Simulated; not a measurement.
**Magnetic state of 1 ML Fe on Ta(001), 1 substrate layers from several starts**

Does 1 ML Fe on Ta(001), 1 substrate layers prefer parallel or opposed moments?

Method: PBE; plane-wave spin-polarised DFT, collinear, PAW, self-consistent single point; PAW set soft_1.

In doubt: couplings from runs with rigid moments are approximate, which bears on exchange couplings and what follows from them.

## (1) The starting structure

The cell holds 2 atoms: 1 Ta and 1 Fe. Cell: a = 3.303 Å, b = 3.303 Å, c = 15.335 Å, α = 90.0°, β = 90.0°, γ = 90.0°. pseudomorphic film on a typed substrate lattice, hard-sphere layer spacings, unrelaxed, 14 A of vacuum. Vacuum lies along c.

## (2) Start 1: ferro +

The first start has every moment pointing the same way.

input.yaml

```yaml
crystal:
  lattice:
    - [3.30256, 0.0, 0.0]
    - [0.0, 3.30256, 0.0]
    - [0.0, 0.0, 15.33526]
  atoms:
    - { symbol: Ta, position: [0.0, 0.0, 0.456464] }
    - { symbol: Fe, position: [0.5, 0.5, 0.543536], spin: 2.8 }
magnetization:
  spin_polarized: true
kpoints:
  mp_grid: { grid: [12, 12, 1] }
hamiltonian:
  xc: pbe
  pseudopotentials: { kind: paw, paw: { folder: soft_1 } }
scf:
  occupations: { method: fermi_dirac, width: 0.05 }
checkpoint:
  write: ground.run
  compress: false
  write_wavefunctions: false
  write_every: 100000
```

Started as:

```console
> dft run input.yaml --threads 4 --pin off --max-ram 8192MiB --backend cpu --events-out ev --progress --plain --runs-dir out
```

Numbers of over 12 decimals in the logs are rounded to 6 here.

The program printed:

```text
Engine: dft, aarch64-unknown-linux-gnu
Pseudopotentials: kind: paw
Pseudopotential: Ta, paw, valence charge 13, recommended cutoff 420 eV (normal), soft_1/Ta.paw
Pseudopotential: Fe, paw, valence charge 16, recommended cutoff 420 eV (normal), soft_1/Fe.paw
Functional definition: PBE
  parameter kappa = 0.804
  parameter beta = 0.066725
  exchange = pbe_x(kappa = kappa, mu = beta*pi^2/3)
  correlation = pbe_c(beta = beta)
Crystal: 2 atoms, lattice volume = 167.260 Å³
Basis set: ecut = 420 eV, 3315 PW (Γ)
Bands: 20, of which v1, the nominal top of the filled ones, is band 15 counted from 1 (14 counted from 0)
Symmetry: 8 space group operations
Space group: P4mm (ITA 99), of the structure as read, at distance tolerance 5.5e-5 Å
Magnetic group: BNS 99.163 (UNI 823), of the structure as read, at distance tolerance 5.5e-5 Å
k-points: 28 of 144
Non-local potential: Ta, projectors of the file, l = 0: 3, l = 1: 2, l = 2: 2, l = 3: 1
Non-local potential: Fe, projectors of the file, l = 0: 3, l = 1: 2, l = 2: 3, l = 3: 1
PAW form: soft (Blöchl's): semilocal exchange-correlation on the pseudo side does not see the compensation charge
PAW one-centre angular grid: Ta, 590 points (default); XC on 64 Gauss nodes
PAW one-centre angular grid: Fe, 590 points (default); XC on 64 Gauss nodes
Initial density: superposition of atomic densities (neutral atoms: chi_scale 0, normalization atom)
Starting moments: Σ|m| = 2.8 μB on 1 of 2 sites
Initial wavefunctions: pseudopotential atomic-orbital guess
Functional: x = pbe(κ = 0.804, μ = 0.219515), c = pbe(β = 0.066725)
SCF iter   1: F=—  HF=-14410.165724 eV  |F-HF|=—  |Δ(HF+E_count)|=         —  Δρ=2.11e-2 (↑1.44e-2 ↓2.11e-2)  dr2=6.07e0  dr2_m=1.34e-1  M=2.107 μB ∫|m|=2.834 μB  β_m=0.30  ethr=3.10e-3  ⟨swp⟩=7.4  Hψ=5803  notcnv=0
Mixer restart at iter 1: flushing history
preconditioner: auto → LDOS  [metal: Δε(μ)=0.006 eV  Ē_g=3.955 eV  σ=0.050 eV  W_gap=0.03  n_scr=20 (ndim 8)  ℏωp=10.4 eV  f_vac=0.634  D(μ)=4.80/eV (n_scr^D=38)]
spin=Collinear: LDOS preconditioning applied to the charge; magnetization (m = ρ↑ − ρ↓) channel mixes plain (no charge-response kernel on spin).
SCF iter   2: F=—  HF=-14409.720363 eV  |F-HF|=—  |Δ(HF+E_count)|=   4.45e-1  Δρ=1.26e-2 (↑9.79e-3 ↓1.26e-2)  dr2=2.08e0  dr2_m=5.73e-2  M=2.265 μB ∫|m|=3.065 μB  β_m=0.49  ethr=3.10e-3  ⟨swp⟩=2.5  Hψ=2209  notcnv=0
SCF iter   3: F=—  HF=-14409.782553 eV  |F-HF|=—  |Δ(HF+E_count)|=   6.22e-2  Δρ=5.48e-3 (↑4.69e-3 ↓5.48e-3)  dr2=1.31e-1  dr2_m=1.81e-2  M=2.174 μB ∫|m|=3.382 μB  β_m=0.55  ethr=3.10e-3  ⟨swp⟩=3.0  Hψ=1937  notcnv=0
SCF iter   4: F=—  HF=-14409.854052 eV  |F-HF|=—  |Δ(HF+E_count)|=         —  Δρ=3.54e-3 (↑3.50e-3 ↓3.54e-3)  dr2=1.87e-2  dr2_m=1.37e-2  M=1.953 μB ∫|m|=3.523 μB  β_m=0.55  ethr=4.50e-4  ⟨swp⟩=2.0  Hψ=1863  notcnv=0
SCF iter   5: F=—  HF=-14409.878159 eV  |F-HF|=—  |Δ(HF+E_count)|=   2.41e-2  Δρ=2.28e-3 (↑2.28e-3 ↓2.25e-3)  dr2=4.70e-3  dr2_m=6.33e-3  M=1.858 μB ∫|m|=3.601 μB  β_m=0.78  ethr=6.45e-5  ⟨swp⟩=2.0  Hψ=1786  notcnv=0
SCF iter   6: F=—  HF=-14409.891814 eV  |F-HF|=—  |Δ(HF+E_count)|=   1.37e-2  Δρ=8.47e-4 (↑8.18e-4 ↓8.47e-4)  dr2=5.38e-4  dr2_m=9.08e-4  M=1.693 μB ∫|m|=3.745 μB  β_m=0.89  ethr=1.62e-5  ⟨swp⟩=2.2  Hψ=2017  notcnv=0
SCF iter   7: F=—  HF=-14409.893195 eV  |F-HF|=—  |Δ(HF+E_count)|=   1.38e-3  Δρ=4.56e-4 (↑4.56e-4 ↓3.93e-4)  dr2=1.91e-4  dr2_m=2.48e-4  M=1.634 μB ∫|m|=3.802 μB  β_m=0.94  ethr=1.86e-6  ⟨swp⟩=2.2  Hψ=1945  notcnv=0
SCF iter   8: F=—  HF=-14409.893769 eV  |F-HF|=—  |Δ(HF+E_count)|=   5.74e-4  Δρ=2.21e-4 (↑2.21e-4 ↓2.20e-4)  dr2=4.19e-5  dr2_m=6.65e-5  M=1.575 μB ∫|m|=3.846 μB  β_m=0.97  ethr=6.57e-7  ⟨swp⟩=2.8  Hψ=2036  notcnv=0
SCF iter   9: F=—  HF=-14409.893894 eV  |F-HF|=—  |Δ(HF+E_count)|=   1.25e-4  Δρ=1.70e-4 (↑1.70e-4 ↓7.92e-5)  dr2=1.92e-5  dr2_m=2.16e-5  M=1.544 μB ∫|m|=3.866 μB  β_m=0.99  ethr=1.44e-7  ⟨swp⟩=2.7  Hψ=2095  notcnv=0
SCF iter  10: F=—  HF=-14409.893900 eV  |F-HF|=—  |Δ(HF+E_count)|=   5.52e-6  Δρ=1.02e-4 (↑4.00e-5 ↓1.02e-4)  dr2=1.82e-5  dr2_m=6.13e-6  M=1.538 μB ∫|m|=3.869 μB  β_m=0.92  ethr=6.62e-8  ⟨swp⟩=2.0  Hψ=1907  notcnv=0
SCF iter  11: F=—  HF=-14409.893896 eV  |F-HF|=—  |Δ(HF+E_count)|=   3.84e-6  Δρ=3.10e-5 (↑3.10e-5 ↓1.88e-5)  dr2=4.53e-6  dr2_m=3.88e-7  M=1.530 μB ∫|m|=3.873 μB  β_m=0.92  ethr=6.28e-8  ⟨swp⟩=2.5  Hψ=1864  notcnv=0
SCF iter  12: F=—  HF=-14409.893897 eV  |F-HF|=—  |Δ(HF+E_count)|=   1.61e-6  Δρ=1.63e-5 (↑1.63e-5 ↓1.34e-5)  dr2=1.74e-7  dr2_m=2.96e-7  M=1.532 μB ∫|m|=3.870 μB  β_m=0.96  ethr=1.56e-8  ⟨swp⟩=2.0  Hψ=1480  notcnv=0
SCF iter  13: F=—  HF=-14409.893898 eV  |F-HF|=—  |Δ(HF+E_count)|=   6.12e-7  Δρ=3.27e-6 (↑2.34e-6 ↓3.27e-6)  dr2=7.77e-8  dr2_m=6.62e-9  M=1.534 μB ∫|m|=3.868 μB  β_m=0.98  ethr=6.02e-10  ⟨swp⟩=3.0  Hψ=2138  notcnv=0
SCF iter  14: F=-14409.893898 eV  HF=-14409.893898 eV  |F-HF|=3.98e-9  |Δ(HF+E_count)|=   6.27e-8  Δρ=1.51e-6 (↑1.30e-6 ↓1.51e-6)  dr2=1.44e-8  dr2_m=1.93e-10  M=1.535 μB ∫|m|=3.868 μB  ethr=2.68e-10  ⟨swp⟩=1.0  Hψ=3126  notcnv=0
SCF 1 converged in 14 iterations: F = -14409.893898 eV  dr2 = 1.44e-8
  greatest PAW one-centre occupation: 1.001 electrons in one spin orbital (limit 2), on the Fe atom at site 1 (counted from 0), in its partial waves of l = 1
SCF converged after 14 iterations
Magnetization: 1.5347 μB (15.2673 up, 13.7327 down)
Absolute magnetization: 3.8681 μB (∫|ρ↑−ρ↓|, with the PAW one-centre terms)
Spin contamination: 0.8561 ħ² per cell (⟨S²⟩ above its minimum at these occupations)
Per-site moments (μB) at R_I (Å): [(-0.637898, 1.109648), (2.531096, 1.109648)]
Free energy (F): -14409.893898 eV
Harris-Foulkes:  -14409.893898 eV  (|F-HF|=3.98e-9)
Internal energy: -14409.858400 eV  (E = F + TS)
E sigma→0 (E₀):  -14409.876149 eV
Entropy (-TS):   -0.035498 eV (-17.749 meV/atom)
Fermi energy:    0.019585 eV
--- Per-component energies (eV) ---
  E_band       = -863.267615
  E_kinetic    = 711.641528
  E_local      = -15489.588630  (includes V_loc(G=0)·N_el)
  E_nonlocal   = 281.448643
  E_hartree    = 7215.271160
  E_xc         = -424.417233
  E_vxc        = -365.657151  (∫ρ·V_xc dr)
  E_paw        = -9688.255401  (= ΣΔE_a)
  E_vpaw       = -431.648237  (= ΣTr[D̂ρ^β])
  E_aug_tail   = -0.000926  (compensation charges beyond the density's cutoff)
  E_ewald      = 2984.042459
  E_smearing   = -0.035498  (= −TS)
  E_closure    = 0.000000  (closes the sum)
  Σ components = -14409.893898   (vs F -14409.893898, Δ=0.00e0)
```

Elapsed: 5.2 s, on 4 threads of Arm Neoverse V2, shared host; peak memory 0.49 GiB.

The column dr2 measures how far the density is from self-consistency, as an energy; F and HF (Harris–Foulkes) agree once it is small.

Site moment by atom:

| atom | site moment (μB) |
| --- | --- |
| Ta1 | -0.64 |
| Fe2 | 2.53 |

The run ends ferrimagnetic, with moments up to 2.53 μB.

## (3) Run 2 (antiferro q=(1/2,1/2,0) +−)

Wavevectors q are in fractions of the reciprocal vectors of the first cell as typed.

Opposed moments come next; the k mesh has the same density, so that energies compare.

The cell is doubled to 4 atoms to hold this order.

input.yaml, the sections that differ from step 2:

```yaml
crystal:
  lattice:
    - [6.60512, 0.0, 0.0]
    - [3.30256, 3.30256, 0.0]
    - [0.0, 0.0, 15.33526]
  atoms:
    - { symbol: Ta, position: [0.0, 0.0, 0.456464] }
    - { symbol: Ta, position: [0.5, 0.0, 0.456464] }
    - { symbol: Fe, position: [0.0, 0.5, 0.543536], spin: 2.8 }
    - { symbol: Fe, position: [0.5, 0.5, 0.543536], spin: -2.8 }
kpoints:
  mp_grid: { grid: [6, 12, 1] }
# magnetization, hamiltonian, scf, checkpoint: as in step 2
```

The program printed:

```text
[...]
Crystal: 4 atoms, lattice volume = 334.520 Å³
Basis set: ecut = 420 eV, 6523 PW (Γ)
Bands: 39, of which v1, the nominal top of the filled ones, is band 29 counted from 1 (28 counted from 0)
[... 1 set-up line left out ...]
[...]
k-points: 16 of 72
[...]
Starting moments: Σ|m| = 5.6 μB on 2 of 4 sites
Starting magnetic order: antiferromagnet; a translation exchanges its spin sublattices: spin-degenerate at every k-point
[...]
the translation (0.5, 0, 0) carries every atom to within crystal.symmetry.tolerance of an atom of its element with the starting moment reversed, but both spin channels are solved: the dense FFT box has an odd point count along it
SCF iter   1: F=—  HF=-28820.439562 eV  |F-HF|=—  |Δ(HF+E_count)|=         —  Δρ=1.74e-2 (↑1.74e-2 ↓1.74e-2)  dr2=1.25e1  dr2_m=1.84e-1  M=-0.000 μB ∫|m|=5.571 μB  β_m=0.30  ethr=3.10e-3  ⟨swp⟩=8.4  Hψ=5658  notcnv=0
[...]
SCF iter  14: F=-28819.790000 eV  HF=-28819.790000 eV  |F-HF|=1.79e-8  |Δ(HF+E_count)|=   4.29e-9  Δρ=2.03e-6 (↑2.03e-6 ↓1.13e-6)  dr2=2.50e-8  dr2_m=3.84e-9  M=-0.000 μB ∫|m|=6.136 μB  ethr=1.05e-10  ⟨swp⟩=1.0  Hψ=3021  notcnv=0
SCF 1 converged in 14 iterations: F = -28819.790000 eV  dr2 = 2.50e-8
[...]
SCF converged after 14 iterations
Magnetization: -0.0004 μB (28.9998 up, 29.0002 down)
Absolute magnetization: 6.1443 μB (∫|ρ↑−ρ↓|, with the PAW one-centre terms)
[...]
Per-site moments (μB) at R_I (Å): [(-9.075423012163619e-5, 1.109648), (-9.075423012224214e-5, 1.109648), (2.556544, 1.109648), (-2.556537, 1.109648)]
Free energy (F): -28819.790000 eV
[...]
Internal energy: -28819.732278 eV  (E = F + TS)
E sigma→0 (E₀):  -28819.761139 eV
Entropy (-TS):   -0.057722 eV (-14.431 meV/atom)
Fermi energy:    -0.053900 eV
[...]
```

The job ended after 9.4 s (4 threads; peak memory 0.8 GiB).

Site moment by atom:

| atom | site moment (μB) |
| --- | --- |
| Ta1 | 0.00 |
| Ta2 | 0.00 |
| Fe3 | 2.56 |
| Fe4 | -2.56 |

The run ends antiferromagnetic, with moments up to 2.56 μB, 0.551 meV an atom below the first run in free energy.

## (4) Order 3, typed as antiferro q=(0,1/2,0) +−

A self-consistent run from these starting moments shows which magnetic state they lead to.

This order needs a doubled cell of 4 atoms.

This run holds the same structure in another cell (a 6.605 → 3.303 Å, b 4.671 → 6.605 Å, γ 45.0 → 90.0°).

input.yaml, the sections that differ from step 3:

```yaml
crystal:
  lattice:
    - [3.30256, 0.0, 0.0]
    - [0.0, 6.60512, 0.0]
    - [0.0, 0.0, 15.33526]
  atoms:
    - { symbol: Ta, position: [0.0, 0.0, 0.456464] }
    - { symbol: Ta, position: [0.0, 0.5, 0.456464] }
    - { symbol: Fe, position: [0.5, 0.25, 0.543536], spin: 2.8 }
    - { symbol: Fe, position: [0.5, 0.75, 0.543536], spin: -2.8 }
kpoints:
  mp_grid: { grid: [12, 6, 1] }
# magnetization, hamiltonian, scf, checkpoint: as in step 3
```

The program printed:

```text
[...]
Crystal: 4 atoms, lattice volume = 334.520 Å³
Basis set: ecut = 420 eV, 6595 PW (Γ)
Bands: 39, of which v1, the nominal top of the filled ones, is band 29 counted from 1 (28 counted from 0)
Symmetry: 4 space group operations
[...]
k-points: 28 of 72
[...]
Starting moments: Σ|m| = 5.6 μB on 2 of 4 sites
[...]
Absolute magnetization: 6.0955 μB (∫|ρ↑−ρ↓|, with the PAW one-centre terms)
[...]
Per-site moments (μB) at R_I (Å): [(4.839080326734569e-5, 1.109648), (4.839080326733555e-5, 1.109648), (2.433772, 1.109648), (-2.433753, 1.109648)]
Free energy (F): -28819.824743 eV
[...]
Internal energy: -28819.747003 eV  (E = F + TS)
E sigma→0 (E₀):  -28819.785873 eV
Entropy (-TS):   -0.077739 eV (-19.435 meV/atom)
Fermi energy:    0.006902 eV
[...]
[key lines of the parts left out:]
SCF converged after 15 iterations
Magnetization: 0.0002 μB (29.0001 up, 28.9999 down)
```

Wall time 19 s (4 threads); peak memory 0.94 GiB.

Site moment by atom:

| atom | site moment (μB) |
| --- | --- |
| Ta1 | 0.00 |
| Ta2 | 0.00 |
| Fe3 | 2.43 |
| Fe4 | -2.43 |

The run ends antiferromagnetic, with moments up to 2.43 μB, 9.24 meV an atom below the first run in free energy.

## (5) Ranking

Lowest of the starts tried; no proof of the ground state. Ranking, by row:

| typed order | final state | order kept | energy over the lowest (meV an atom) | energy (meV a magnetic atom) | largest moment (μB) | net moment (μB a cell) | atoms |
| --- | --- | --- | --- | --- | --- | --- | --- |
| antiferro q=(0,1/2,0) +- | antiferromagnetic | yes | 0 | 0 | 2.434 | 0 | 4 |
| antiferro q=(1/2,1/2,0) +- | antiferromagnetic | yes | 8.686 | 17.37 | 2.557 | 0 | 4 |
| ferro + | ferrimagnetic | yes | 9.237 | 18.47 | 2.531 | 1.535 | 2 |

## (6) Do the couplings give these energies?

Couplings from a run on the lowest state (rigid moments), for some of the shells:

| pair | distance (Å) | mean J (meV) | range within the shell (meV) |
| --- | --- | --- | --- |
| Fe–Fe | 3.30 | -6.72 | 3.1 |
| Fe–Fe | 4.67 | -6.93 | 0 |

With E = −Σ J e·e over ordered pairs, summed pair by pair out to 6.61 Å, the orders cost (meV a magnetic atom):

| typed order | self-consistent | from the couplings |
| --- | --- | --- |
| antiferro q=(0,1/2,0) +- | 0.0 | 0.0 |
| antiferro q=(1/2,1/2,0) +- | 17.4 | 22.4 |
| ferro + | 18.5 | 76.1 |

## (7) What came out

```
lowest state found                : antiferromagnetic (typed antiferro q=(0,1/2,0) +−)
largest site moment in that state : 2.43 μB
net moment a cell in that state   : 0 μB
next state                        : antiferromagnetic, 17.4 meV a magnetic atom higher
```

What this shows: Of the runs that finished, the antiferromagnetic state from the start «antiferro q=(0,1/2,0) +−» lies lowest, with moments up to 2.43 μB, 17 meV a magnetic atom below the next, another antiferromagnetic state. The moments on Fe change by no more than 5 % between the orders, so they keep their size. A coupling run on the lowest state with moments reads a negative rotation (-32 meV a cell at q = (-0.50, 0.00, 0.00) of its cell, a point of a coarse mesh), so another order, collinear or not, may lie lower; for orders in the ranking the self-consistent energies outweigh this reading. The couplings rank the orders as the self-consistent runs do, but miss their sizes by more than the largest. These are free energies at a smearing of 0.05 eV.

**Limits.** Only free energies at a smearing of 0.05 eV are compared; with states at the Fermi level the differences shift at zero width. Only the starts of this study were tried; further patterns, canted and longer-period orders are not in the ranking.

[Logs and program files are shortened in this print: banners, set-up blocks, solver, clock and traceback lines can be left out without a mark of their own.]

[Logs are printed without paths, hosts, clocks, repeated set-up lines and the standing remarks that a program may print on its own settings, such as how far it seeks lower states.]

[Hosts, paths, dates, database ids (printed as entryN), source tags and the programs' standing remarks are cut or masked in the printed files.]

[Where a cell is said to come from a database of computed structures, the database is the Materials Project.]
